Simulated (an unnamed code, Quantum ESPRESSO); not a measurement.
# Evanescent states of CaTiO3, cubic perovskite type, lattice constant set to 3.908 Å, part 3 of 4

Aim: how fast states decay in the gap of CaTiO3, cubic perovskite type, lattice constant set to 3.908 Å.

Quantum ESPRESSO 7.5; plane-wave DFT, LDA, GBRV ultrasoft pseudopotentials; cross-check by the unnamed code with PAW datasets.

So far. Step 2 (Ground state): The run needed 12 iterations to bring the estimated error under 1e-09 Ry.

### Step 3. Complex band structure (continued)

Level of this step: complex band structure by pwcond; plane-wave DFT, LDA, GBRV ultrasoft pseudopotentials (Quantum ESPRESSO).

K across = (1/4, 0) in the cell's reciprocal vectors; values within 0.0025 1/Å of each other count once, columns are sorted by size at each energy, a dash where no further value was kept. Im kz of the slowest decaying states against energy, zero at the highest filled level of the SCF mesh:

```csv
energy (eV),decay 1 (Å⁻¹),decay 2 (Å⁻¹),decay 3 (Å⁻¹)
-2.04,0.324,0.796,0.928
-1.87,0.269,0.738,0.824
-1.53,0.397,0.407,0.476
-1.36,0.058,0.499,0.586
-1.02,0.542,0.631,0.686
-0.85,0.456,0.672,0.715
-0.68,0.205,0.704,0.737
-0.34,0.16,0.207,0.366
-0.17,0.191,0.237,0.398
0.00,0.214,0.256,0.42
0.17,0.232,0.268,0.435
0.34,0.247,0.273,0.445
0.68,0.27,0.456,0.792
0.85,0.262,0.278,0.457
1.02,0.249,0.285,0.456
1.36,0.206,0.295,0.447
1.53,0.171,0.298,0.438
1.87,0.302,0.414,0.744
2.04,0.302,0.396,0.733
2.21,0.303,0.374,0.722
2.55,0.304,0.307,0.696
2.72,0.235,0.325,0.601
3.06,0.246,0.379,0.515
3.23,0.243,0.391,0.631
3.57,0.219,0.395,0.589
3.74,0.068,0.201,0.389
3.91,0.15,0.176,0.38
4.25,0.077,0.268,0.282
4.42,0.304,0.319,0.322
4.76,0.245,0.351,0.355
4.93,0.182,0.291,0.37
```

### Step 4. Complex bands with pwcond.x, with nz1 = 1

How much does a setting matter? One run is repeated with a change.

Input file cbs.w.in:

```
&inputcond
  outdir = './out'
  prefixl = 'scf'
  band_file = 'cbs.w'
  ikind = 0
  ewind = 4.0
  epsproj = 1e-05
  nz1 = 1
  energy0 = 4.93
  denergy = -0.17
/
4
  0.00000000 0.00000000 1.00000000
  0.50000000 0.00000000 1.00000000
  0.50000000 0.50000000 1.00000000
  0.25000000 0.00000000 1.00000000
42
```

The run is started by

```sh
> OMP_NUM_THREADS=1 mpirun -n 2 pwcond.x -in cbs.w.in > cbs.w.out
```

The program printed:

```text
[banner, memory and clock lines left out]
Program PWCOND v.7.5 starts
[citation notice left out]

[...]
./out/scf.save/

[...]
negative rho (up, down):  1.504E-03 0.000E+00
     Reading collected, re-writing distributed wavefunctions

===== INPUT FILE containing the left lead =====

     GEOMETRY:

     lattice parameter (alat)  =       7.3850  a.u.
     the volume                =     402.7729 (a.u.)^3
     the cross section         =      54.5390 (a.u.)^2
     l of the unit cell        =       1.0000 (alat)
     number of atoms/cell      =            5
     number of atomic types    =            3

     crystal axes: (cart. coord. in units of alat)
               a(1) = (  1.0000  0.0000  0.0000 )
               a(2) = (  0.0000  1.0000  0.0000 )
               a(3) = (  0.0000  0.0000  1.0000 )

   Cartesian axes

     site n.     atom                  positions (alat units)
          1        Ca     tau(  1)=(  0.0000  0.0000  1.0000  )
          2        O      tau(  2)=(  0.5000  0.5000  1.0000  )
          3        Ti     tau(  3)=(  0.5000  0.5000  0.5000  )
          4        O      tau(  4)=(  0.5000  0.0000  0.5000  )
          5        O      tau(  5)=(  0.0000  0.5000  0.5000  )

     nr1s                      =           30
     nr2s                      =           30
     nr3s                      =           30
     nr1sx                     =           30
     nr2sx                     =           30
     nr3sx                     =           30
     nr1                       =           36
     nr2                       =           36
     nr3                       =           36
     nr1x                      =           36
     nr2x                      =           36
     nr3x                      =           36

 _______________________________
  Radii of nonlocal spheres:

     type       ibeta     ang. mom.          radius (alat units)
       Ca         1         0                    0.2724
       Ca         2         0                    0.2724
       Ca         3         1                    0.2724
       Ca         4         1                    0.2724
       Ca         5         2                    0.2724
       Ca         6         2                    0.2724
       O          1         0                    0.1696
       O          2         0                    0.1696
       O          3         1                    0.1696
       O          4         1                    0.1696
       O          5         2                    0.1696
       Ti         1         0                    0.2477
       Ti         2         0                    0.2477
       Ti         3         1                    0.2477
       Ti         4         1                    0.2477
       Ti         5         2                    0.2477
       Ti         6         2                    0.2477
----- General information -----

----- Complex band structure calculation -----

     nrx                       =           30
     nry                       =           30
     nz1                       =            1

     energy0               =         4.9E+00
     denergy               =        -1.7E-01
     nenergy               =         42
     ecut2d                =         4.0E+01
     ewind                 =         4.0E+00
     epsproj               =         1.0E-05

     number of k_|| points=    4
                       cryst. coord.
        k(    1) = (   0.0000000   0.0000000), wk =   0.2500000
        k(    2) = (   0.5000000   0.0000000), wk =   0.2500000
        k(    3) = (   0.5000000   0.5000000), wk =   0.2500000
        k(    4) = (   0.2500000   0.0000000), wk =   0.2500000
----- Information about left lead -----

     nocros                   =           31
     noins                    =           44
     norb                     =          106
     norbf                    =          106
     nrz                      =           30

      iorb      type   ibeta   ang. mom.   m       position (alat)
        1        1       1        0        1   taunew(   1)=(  0.0000  0.0000  0.0000)
        2        1       2        0        1   taunew(   2)=(  0.0000  0.0000  0.0000)
[...]
106        2       5        2        5   taunew( 106)=(  0.5000  0.5000  1.0000)
 ngper, shell number =          177          27
 ngper, n2d =          177         119
---  E-Ef =    4.9300000  k =    0.0000000   0.0000000
---  ie =          1  ik =          1
 Nchannels of the left tip =            4
 Right moving states:
   k1(2pi/a)   k2(2pi/a)   E-Ef (eV)
   0.0847695   0.0000000   4.9300000
   0.1260061   0.0000000   4.9300000
   0.1674929  -0.0000000   4.9300000
   0.1926627  -0.0000000   4.9300000
 Left moving states:
   k1(2pi/a)   k2(2pi/a)   E-Ef (eV)
  -0.0847694   0.0000000   4.9300000
  -0.1260061   0.0000000   4.9300000
  -0.1674929  -0.0000000   4.9300000
  -0.1926627  -0.0000000   4.9300000

---  E-Ef =    4.7600000  k =    0.0000000   0.0000000
---  ie =          2  ik =          1
 Nchannels of the left tip =            4
 Right moving states:
   k1(2pi/a)   k2(2pi/a)   E-Ef (eV)
   0.0243062   0.0000000   4.7600000
   0.0837785  -0.0000000   4.7600000
   0.1190290  -0.0000000   4.7600000
   0.1459029  -0.0000000   4.7600000
 Left moving states:
   k1(2pi/a)   k2(2pi/a)   E-Ef (eV)
  -0.0243062   0.0000000   4.7600000
  -0.0837785  -0.0000000   4.7600000
  -0.1190290  -0.0000000   4.7600000
  -0.1459029  -0.0000000   4.7600000
[... further energies and points left out ...]
---  E-Ef =   -1.8700000  k =    0.2500000   0.0000000
---  ie =         41  ik =          4
 Nchannels of the left tip =            3
 Right moving states:
   k1(2pi/a)   k2(2pi/a)   E-Ef (eV)
  -0.0175945   0.0000000  -1.8700000
  -0.1154178   0.0000000  -1.8700000
  -0.3117387  -0.0000000  -1.8700000
 Left moving states:
   k1(2pi/a)   k2(2pi/a)   E-Ef (eV)
   0.0175945   0.0000000  -1.8700000
   0.1154177   0.0000000  -1.8700000
   0.3117388  -0.0000000  -1.8700000

---  E-Ef =   -2.0400000  k =    0.2500000   0.0000000
---  ie =         42  ik =          4
 Nchannels of the left tip =            3
 Right moving states:
   k1(2pi/a)   k2(2pi/a)   E-Ef (eV)
  -0.0565013   0.0000000  -2.0400000
  -0.2117088   0.0000000  -2.0400000
  -0.4142494  -0.0000000  -2.0400000
 Left moving states:
   k1(2pi/a)   k2(2pi/a)   E-Ef (eV)
   0.0565013   0.0000000  -2.0400000
   0.2117088   0.0000000  -2.0400000
   0.4142495  -0.0000000  -2.0400000

[...]
```

The changed values were drawn from a wide range, not chosen for quality; the comparison shows what they did here together.

Beside the run it was changed from:

```csv
quantity,this run,unchanged run,difference
peak of the smallest κ at the zone centre (Å⁻¹),0.239,0.243,-0.0040
"peak of the smallest κ at (1/2, 0) (Å⁻¹)",0.279,0.278,0.0010
"peak of the smallest κ at (1/2, 1/2) (Å⁻¹)",0.338,0.341,-0.0030
```

The physical values in this table move by up to 1.6 %.

(Continued in part 4 of 4.)

[Logs are printed without paths, hosts, clocks, repeated set-up lines and the standing remarks that a program may print on its own settings, such as how far it seeks lower states.]

[Hosts, paths, dates, database ids (printed as entryN), source tags and the programs' standing remarks are cut or masked in the printed files.]

[Maps of the electrostatic potential energy from the unnamed code leave out the sawtooth potential of an applied field or a dipole correction, so their vacuum need not be flat; planar profiles and work functions include it.]
